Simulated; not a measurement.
# Meshes and cutoff for the phonons of Cs (Im-3m, 1 atom in the cell), part 2 of 3

Wanted: convergence of the phonons of Cs (Im-3m, 1 atom in the cell) against cost.

DFT PBE, scalar-relativistic, plane waves, PAW.

So far, highest frequency on path, mesh or solved points (cm⁻¹): 35.3 in steps 3, 4 and 6. The relaxed cell has a = 6.159 Å (conventional setting).

**8. Another k mesh, k-mesh 4×4×4, q mesh 2×2×2**

The k mesh is changed to 4×4×4 on a small fixed q mesh, to find the coarsest that serves.

Contents of input.yaml:

```yaml
crystal:
  lattice:
    - [-3.0794321637, 3.0794321637, 3.0794321637]
    - [3.0794321637, -3.0794321637, 3.0794321637]
    - [3.0794321637, 3.0794321637, -3.0794321637]
  atoms:
    - { symbol: Cs, position: [0.0, 0.0, 0.0] }
kpoints:
  mp_grid: { grid: [4, 4, 4] }
hamiltonian:
  xc: pbe
scf:
  occupations: { method: methfessel_paxton, width: 0.15 }
output:
  eigenvalues: true
phonons:
  method: dfpt
  qmesh: [2, 2, 2]
  temperatures: { t_max: 1000, t_step: 50 }
  qpath:
    path:
      - [[0.0, 0.0, 0.0], [0.5, -0.5, 0.5], [0.0, 0.0, 0.5], [0.0, 0.0, 0.0], [0.25, 0.25, 0.25], [0.5, -0.5, 0.5]]
      - [[0.25, 0.25, 0.25], [0.0, 0.0, 0.5]]
    npoints: 10
```

Launch:

```console
dft run input.yaml --threads 4 --pin off --max-ram 7168MiB --backend cpu --events-out ev --progress --plain --runs-dir out
```

What it wrote:

```text
[...]
Crystal: 1 atoms, lattice volume = 116.808 Å³
Basis set: ecut = 420 eV, 2243 PW (Γ), exchange–correlation on 72×72×72 points (8 copies of the dense FFT grid, shifted against one another)
Bands: 9, of which v1, the nominal top of the filled ones, is band 5 counted from 1 (4 counted from 0)
Symmetry: 48 space group operations
k-points: 8 of 64
[...]
SCF iter   1: F=—  HF=-5670.715274 eV  |F-HF|=—  |Δ(HF+E_count)|=         —  Δρ=2.92e-4  dr2=8.53e-5  ethr=1.77e-3  ⟨swp⟩=5.9  Hψ=567  notcnv=0
[...]
SCF iter   8: F=-5670.715582 eV  HF=-5670.715582 eV  |F-HF|=2.73e-12  |Δ(HF+E_count)|=  2.73e-12  S|Δr|=    0.00e0  Δρ=3.21e-8  dr2=1.45e-12  ethr=1.00e-12  ⟨swp⟩=4.0  Hψ=286  notcnv=0
SCF 1 converged in 8 iterations: F = -5670.715582 eV  dr2 = 1.45e-12
[...]
SCF converged after 8 iterations
[...]
Free energy (F): -5670.715582 eV
[...]
Internal energy: -5670.696343 eV  (E = F + TS)
E sigma→0 (E₀):  -5670.710773 eV
Entropy (-TS):   -0.019239 eV (-19.239 meV/atom)
Fermi energy:    2.175980 eV
[...]
--- Band table (eV; the first three rows and the last of 8) ---
[...]
ASR residual: 1.005e-4 → 0.000e0 eV/Å²; symmetrization residual: 6.033e-14 eV/Å²
  ASR residual per site (eV/Å²): 1.00e-4
  Γ frequencies (cm⁻¹): 0.00 0.00 0.00
--- Phonons (arbitrary-q DFPT): 3 irreducible q on the 2×2×2 mesh ---
[...]
interpolated dispersion: 62 rows × 3 modes
[...]
zero-point energy: 0.003802 eV/cell   skipped modes (ω ≤ 0): 12, of them read as no rigid motion or as one in doubt: 9 (6.341e-2 modes/cell left out, lowest -5.19 cm⁻¹)   left out of the sums: 2.15e-2 of the cell's modes: C_V's classical limit lies that fraction below 3 k_B per atom; for a crystal, a wire or a layer, F and S can be off by more, and a phonons.interpolated_qmesh denser along its periods is the remedy for the sampling
```

Run time: 5.2 s. Hardware: 4 threads of Arm Neoverse V1, shared host; peak memory 0.53 GiB.

The run finished with warnings, so it is set aside.

**9. Another k mesh, k-mesh 6×6×6, q mesh 2×2×2**

The k mesh is changed to 6×6×6 on a small fixed q mesh, to find the coarsest that serves.

input.yaml, as its differences from that of step 8:

```diff
@@ -8,3 +8,3 @@
 kpoints:
-  mp_grid: { grid: [4, 4, 4] }
+  mp_grid: { grid: [6, 6, 6] }
 hamiltonian:
```

What it wrote:

```text
[...]
Crystal: 1 atoms, lattice volume = 116.808 Å³
Basis set: ecut = 420 eV, 2243 PW (Γ), exchange–correlation on 72×72×72 points (8 copies of the dense FFT grid, shifted against one another)
Bands: 9, of which v1, the nominal top of the filled ones, is band 5 counted from 1 (4 counted from 0)
Symmetry: 48 space group operations
k-points: 16 of 216
[...]
SCF iter   1: F=—  HF=-5670.752826 eV  |F-HF|=—  |Δ(HF+E_count)|=         —  Δρ=2.57e-4  dr2=5.65e-5  ethr=1.77e-3  ⟨swp⟩=6.0  Hψ=1157  notcnv=0
[...]
SCF iter   7: F=-5670.753167 eV  HF=-5670.753167 eV  |F-HF|=2.73e-12  |Δ(HF+E_count)|=  2.36e-11  S|Δr|=    0.00e0  Δρ=7.51e-8  dr2=2.98e-12  ethr=1.00e-12  ⟨swp⟩=6.0  Hψ=594  notcnv=0
SCF 1 converged in 7 iterations: F = -5670.753167 eV  dr2 = 2.98e-12
[...]
SCF converged after 7 iterations
[...]
Free energy (F): -5670.753167 eV
[...]
Internal energy: -5670.744170 eV  (E = F + TS)
E sigma→0 (E₀):  -5670.750918 eV
Entropy (-TS):   -0.008997 eV (-8.997 meV/atom)
Fermi energy:    2.170784 eV
[...]
--- Band table (eV; the first three rows and the last of 16) ---
[...]
ASR residual: 1.149e-4 → 0.000e0 eV/Å²; symmetrization residual: 6.337e-14 eV/Å²
  ASR residual per site (eV/Å²): 1.15e-4
  Γ frequencies (cm⁻¹): 0.00 0.00 0.00
--- Phonons (arbitrary-q DFPT): 3 irreducible q on the 2×2×2 mesh ---
[...]
interpolated dispersion: 62 rows × 3 modes
[...]
```

Run time: 8.6 s. Hardware: 4 threads; peak memory 0.58 GiB; 21 s of CPU time.

The run finished; it is set aside and not used below.

**10. Another k mesh, k-mesh 8×8×8, q mesh 2×2×2**

The k mesh is changed to 8×8×8 on a small fixed q mesh, to find the coarsest that serves.

input.yaml, as its differences from that of step 9:

```diff
@@ -8,3 +8,3 @@
 kpoints:
-  mp_grid: { grid: [6, 6, 6] }
+  mp_grid: { grid: [8, 8, 8] }
 hamiltonian:
```

What it wrote:

```text
[...]
Crystal: 1 atoms, lattice volume = 116.808 Å³
Basis set: ecut = 420 eV, 2243 PW (Γ), exchange–correlation on 72×72×72 points (8 copies of the dense FFT grid, shifted against one another)
Bands: 9, of which v1, the nominal top of the filled ones, is band 5 counted from 1 (4 counted from 0)
Symmetry: 48 space group operations
k-points: 29 of 512
[...]
E sigma→0 (E₀):  -5670.758605 eV
Entropy (-TS):   -0.004486 eV (-4.486 meV/atom)
Fermi energy:    2.174386 eV
[...]
--- Band table (eV; the first three rows and the last of 29) ---
[...]
ASR residual: 1.025e-4 → 0.000e0 eV/Å²; symmetrization residual: 4.402e-14 eV/Å²
  ASR residual per site (eV/Å²): 1.03e-4
  Γ frequencies (cm⁻¹): 0.00 0.00 0.00
--- Phonons (arbitrary-q DFPT): 3 irreducible q on the 2×2×2 mesh ---
[...]
interpolated dispersion: 62 rows × 3 modes
[...]
[key lines of the parts left out:]
SCF converged after 8 iterations
Free energy (F): -5670.759726 eV
```

The job ended after 12 s (4 threads; peak memory 0.74 GiB).

Against step 4 (now k-mesh 8×8×8), the lowest mode on the q mesh (acoustic modes at Γ apart) goes from 5.73 cm⁻¹ to 5.29 cm⁻¹.

**11. Another k mesh, q mesh 2×2×2**

The k mesh is changed to 12×12×12 on a small fixed q mesh, to find the coarsest that serves.

input.yaml, as its differences from that of step 10:

```diff
@@ -8,3 +8,3 @@
 kpoints:
-  mp_grid: { grid: [8, 8, 8] }
+  mp_grid: { grid: [12, 12, 12] }
 hamiltonian:
```

What it wrote:

```text
[...]
Crystal: 1 atoms, lattice volume = 116.808 Å³
Basis set: ecut = 420 eV, 2243 PW (Γ), exchange–correlation on 72×72×72 points (8 copies of the dense FFT grid, shifted against one another)
Bands: 9, of which v1, the nominal top of the filled ones, is band 5 counted from 1 (4 counted from 0)
Symmetry: 48 space group operations
k-points: 72 of 1728
[...]
E sigma→0 (E₀):  -5670.761924 eV
Entropy (-TS):   -0.002546 eV (-2.546 meV/atom)
Fermi energy:    2.163930 eV
[...]
--- Band table (eV; the first three rows and the last of 72) ---
[...]
ASR residual: 1.086e-4 → 0.000e0 eV/Å²; symmetrization residual: 1.966e-14 eV/Å²
  ASR residual per site (eV/Å²): 1.09e-4
  Γ frequencies (cm⁻¹): 0.00 0.00 0.00
--- Phonons (arbitrary-q DFPT): 3 irreducible q on the 2×2×2 mesh ---
[...]
interpolated dispersion: 62 rows × 3 modes
[...]
[key lines of the parts left out:]
SCF converged after 8 iterations
Free energy (F): -5670.762560 eV
```

It took 30 s on 4 threads; peak memory 1.4 GiB.

Frequencies (cm⁻¹) solved at each irreducible wavevector; negative means imaginary. Frequencies by wavevector, by row:

| q in reciprocal lattice units | star | mode 1 | mode 2 | mode 3 |
| --- | --- | --- | --- | --- |
| 0 0 0 | 1 | 0 | 0 | 0 |
| 0 0 -0.5 | 6 | 5.7 | 21.3 | 35.3 |
| -0.5 -0.5 -0.5 | 1 | 32.7 | 32.7 | 32.7 |

**12. Another k mesh, k-mesh 18×18×18, q mesh 2×2×2**

The k mesh is changed to 18×18×18 on a small fixed q mesh, to find the coarsest that serves.

input.yaml, as its differences from that of step 11:

```diff
@@ -8,3 +8,3 @@
 kpoints:
-  mp_grid: { grid: [12, 12, 12] }
+  mp_grid: { grid: [18, 18, 18] }
 hamiltonian:
```

What it wrote:

```text
[...]
Crystal: 1 atoms, lattice volume = 116.808 Å³
Basis set: ecut = 420 eV, 2243 PW (Γ), exchange–correlation on 72×72×72 points (8 copies of the dense FFT grid, shifted against one another)
Bands: 9, of which v1, the nominal top of the filled ones, is band 5 counted from 1 (4 counted from 0)
Symmetry: 48 space group operations
k-points: 195 of 5832
[...]
E sigma→0 (E₀):  -5670.763544 eV
Entropy (-TS):   -0.000481 eV (-0.481 meV/atom)
Fermi energy:    2.168459 eV
[...]
--- Band table (eV; the first three rows and the last of 195) ---
[...]
ASR residual: 5.462e-5 → 0.000e0 eV/Å²; symmetrization residual: 4.737e-14 eV/Å²
  ASR residual per site (eV/Å²): 5.46e-5
  Γ frequencies (cm⁻¹): 0.00 0.00 0.00
--- Phonons (arbitrary-q DFPT): 3 irreducible q on the 2×2×2 mesh ---
[...]
interpolated dispersion: 62 rows × 3 modes
[...]
[key lines of the parts left out:]
SCF converged after 8 iterations
Free energy (F): -5670.763665 eV
```

Elapsed: 89 s, on 4 threads; peak memory 3.6 GiB.

Against step 4 (now k-mesh 18×18×18), the lowest mode on the q mesh (acoustic modes at Γ apart) goes from 5.73 cm⁻¹ to 5.97 cm⁻¹.

**13. The series together**

Times are for 4 threads of Arm Neoverse V1, shared host. The series side by side:

| no. | k-mesh | lowest mode on the q mesh (acoustic modes at Γ apart) (cm⁻¹) | highest frequency on path, mesh or solved points (cm⁻¹) | time | memory (GiB) |
| --- | --- | --- | --- | --- | --- |
| 1 | 8×8×8 | 5.29 | 35.13 | 12 s | 0.74 |
| 2 | 12×12×12 | 5.73 | 35.3 | 30 s | 1.4 |
| 3 | 18×18×18 | 5.97 | 35.4 | 89 s | 3.6 |

The runs together. Table of phonon density of states by wavenumber; read off at these points; values in 1/cm⁻¹/cell:

| wavenumber (cm⁻¹) | 8×8×8 | 12×12×12 | 18×18×18 |
| --- | --- | --- | --- |
| 0.5 | 6.6e-4 | 5.3e-4 | 4.7e-4 |
| 1.5 | 0.00161 | 0.00157 | 0.00154 |
| 2.5 | 0.00322 | 0.00291 | 0.00276 |
| 4.5 | 0.0135 | 0.0117 | 0.0109 |
| 5.5 | 0.0291 | 0.0243 | 0.0221 |
| 6.5 | 0.0481 | 0.0436 | 0.0406 |
| 7.5 | 0.0593 | 0.0585 | 0.0575 |
| 8.5 | 0.0617 | 0.0615 | 0.0617 |
| 10.5 | 0.0774 | 0.0754 | 0.0746 |
| 11.5 | 0.0884 | 0.0868 | 0.0861 |
| 12.5 | 0.0976 | 0.0955 | 0.0948 |
| 13.5 | 0.109 | 0.108 | 0.107 |
| 14.5 | 0.0946 | 0.101 | 0.104 |
| 16.5 | 0.0801 | 0.0807 | 0.0811 |
| 17.5 | 0.0801 | 0.0805 | 0.0809 |
| 18.5 | 0.0831 | 0.0824 | 0.0823 |
| 19.5 | 0.0909 | 0.0891 | 0.0885 |
| 21.5 | 0.135 | 0.133 | 0.132 |
| 22.5 | 0.127 | 0.129 | 0.130 |
| 23.5 | 0.116 | 0.117 | 0.117 |
| 24.5 | 0.104 | 0.108 | 0.109 |
| 25.5 | 0.0943 | 0.0960 | 0.0967 |
| 27.5 | 0.0906 | 0.0922 | 0.0923 |
| 28.5 | 0.0910 | 0.0905 | 0.0902 |
| 29.5 | 0.103 | 0.0991 | 0.0977 |
| 30.5 | 0.135 | 0.127 | 0.124 |
| 31.5 | 0.183 | 0.178 | 0.175 |
| 32.5 | 0.243 | 0.242 | 0.240 |
| 33.5 | 0.144 | 0.158 | 0.165 |
| 34.5 | 0.0606 | 0.0729 | 0.0780 |
| 35.5 | 3.7e-4 | 0.00271 | 0.00481 |

The runs together, line C_V. Table of C_V, 8×8×8 = 12×12×12 = 18×18×18 by temperature:

| temperature (K) | C_V, 8×8×8 = 12×12×12 = 18×18×18 (J/mol-atom/K) |
| --- | --- |
| 0 | 0 |
| 50 | 24.0 |
| 100 | 24.7 |
| 150 | 24.8 |
| 200 | 24.9 |
| 250 | 24.9 |
| 300 | 24.9 |
| 350 | 24.9 |
| 400 | 24.9 |
| 450 | 24.9 |
| 500 | 24.9 |
| 550 | 24.9 |
| 600 | 24.9 |
| 650 | 24.9 |
| 700 | 24.9 |
| 750 | 24.9 |
| 800 | 24.9 |
| 850 | 24.9 |
| 900 | 24.9 |
| 950 | 24.9 |
| 1000 | 24.9 |

**14. Another cutoff, cutoff 170 eV, q mesh 2×2×2**

The cutoff is set to 170 eV on a small fixed q mesh; second derivatives converge later than energies.

input.yaml, as its differences from that of step 12:

```diff
@@ -8,3 +8,3 @@
 kpoints:
-  mp_grid: { grid: [18, 18, 18] }
+  mp_grid: { grid: [12, 12, 12] }
 hamiltonian:
@@ -24 +24,3 @@
     npoints: 10
+basis:
+  ecutwfc: 170
```

What it wrote:

```text
Warning: basis.ecutwfc = 170 eV is below the records' recommended 420 eV, and the density's cutoff is lower with it unless basis.ecutrho_ratio is high enough to keep the records' density cutoff: compare with a run at a higher cutoff
[...]
Crystal: 1 atoms, lattice volume = 116.808 Å³
Basis set: ecut = 170 eV, 603 PW (Γ), exchange–correlation on 48×48×48 points (8 copies of the dense FFT grid, shifted against one another)
Bands: 9, of which v1, the nominal top of the filled ones, is band 5 counted from 1 (4 counted from 0)
Symmetry: 48 space group operations
k-points: 72 of 1728
[...]
SCF iter   1: F=—  HF=-5670.341694 eV  |F-HF|=—  |Δ(HF+E_count)|=         —  Δρ=5.31e-3  dr2=7.93e-3  ethr=1.77e-3  ⟨swp⟩=5.1  Hψ=4467  notcnv=0
[...]
SCF iter   8: F=-5670.345629 eV  HF=-5670.345629 eV  |F-HF|=8.19e-12  |Δ(HF+E_count)|=  3.55e-11  S|Δr|=    0.00e0  Δρ=4.54e-8  dr2=4.74e-12  ethr=1.00e-12  ⟨swp⟩=4.7  Hψ=2015  notcnv=0
SCF 1 converged in 8 iterations: F = -5670.345629 eV  dr2 = 4.74e-12
[...]
SCF converged after 8 iterations
[...]
Free energy (F): -5670.345629 eV
[...]
Internal energy: -5670.343099 eV  (E = F + TS)
E sigma→0 (E₀):  -5670.344997 eV
Entropy (-TS):   -0.002531 eV (-2.531 meV/atom)
Fermi energy:    2.178884 eV
[...]
--- Band table (eV; the first three rows and the last of 72) ---
[...]
ASR residual: 1.120e-5 → 0.000e0 eV/Å²; symmetrization residual: 7.816e-14 eV/Å²
  ASR residual per site (eV/Å²): 1.12e-5
  Γ frequencies (cm⁻¹): 0.00 0.00 0.00
--- Phonons (arbitrary-q DFPT): 3 irreducible q on the 2×2×2 mesh ---
[...]
interpolated dispersion: 62 rows × 3 modes
[...]
```

It took 10 s on 4 threads; peak memory 0.66 GiB.

The run finished with warnings, so it is set aside.

**15. Another cutoff, cutoff 230 eV, q mesh 2×2×2**

The cutoff is set to 230 eV on a small fixed q mesh; second derivatives converge later than energies.

input.yaml, as its differences from that of step 14:

```diff
@@ -25,2 +25,2 @@
 basis:
-  ecutwfc: 170
+  ecutwfc: 230
```

What it wrote:

```text
[...]
Crystal: 1 atoms, lattice volume = 116.808 Å³
Basis set: ecut = 230 eV, 959 PW (Γ), exchange–correlation on 54×54×54 points (8 copies of the dense FFT grid, shifted against one another)
Bands: 9, of which v1, the nominal top of the filled ones, is band 5 counted from 1 (4 counted from 0)
Symmetry: 48 space group operations
k-points: 72 of 1728
[...]
SCF iter   1: F=—  HF=-5670.690582 eV  |F-HF|=—  |Δ(HF+E_count)|=         —  Δρ=1.90e-3  dr2=8.23e-4  ethr=1.77e-3  ⟨swp⟩=5.6  Hψ=4805  notcnv=0
[...]
SCF iter   8: F=-5670.691417 eV  HF=-5670.691417 eV  |F-HF|=7.28e-12  |Δ(HF+E_count)|=  2.77e-10  S|Δr|=    0.00e0  Δρ=3.74e-8  dr2=1.97e-12  ethr=1.00e-12  ⟨swp⟩=5.7  Hψ=2373  notcnv=0
SCF 1 converged in 8 iterations: F = -5670.691417 eV  dr2 = 1.97e-12
[...]
SCF converged after 8 iterations
[...]
Free energy (F): -5670.691417 eV
[...]
Internal energy: -5670.688858 eV  (E = F + TS)
E sigma→0 (E₀):  -5670.690777 eV
Entropy (-TS):   -0.002558 eV (-2.558 meV/atom)
Fermi energy:    2.169213 eV
[...]
--- Band table (eV; the first three rows and the last of 72) ---
[...]
ASR residual: 1.260e-5 → 0.000e0 eV/Å²; symmetrization residual: 3.594e-14 eV/Å²
  ASR residual per site (eV/Å²): 1.26e-5
  Γ frequencies (cm⁻¹): 0.00 0.00 0.00
--- Phonons (arbitrary-q DFPT): 3 irreducible q on the 2×2×2 mesh ---
[...]
interpolated dispersion: 62 rows × 3 modes
[...]
```

Run time: 14 s. Hardware: 4 threads; peak memory 0.76 GiB; 52 s of CPU time.

The run finished with warnings, so it is set aside.

[end of part 2 of 3]

[Long decimals in the printed logs are rounded to 6 places.]

[Logs are printed without paths, hosts, clocks, repeated set-up lines and the standing remarks that a program may print on its own settings, such as how far it seeks lower states.]

[Hosts, paths, dates, database ids (printed as entryN), source tags and the programs' standing remarks are cut or masked in the printed files.]

[Where the starting crystal was built by hand or by swapping elements, it need not be the compound's stable phase.]
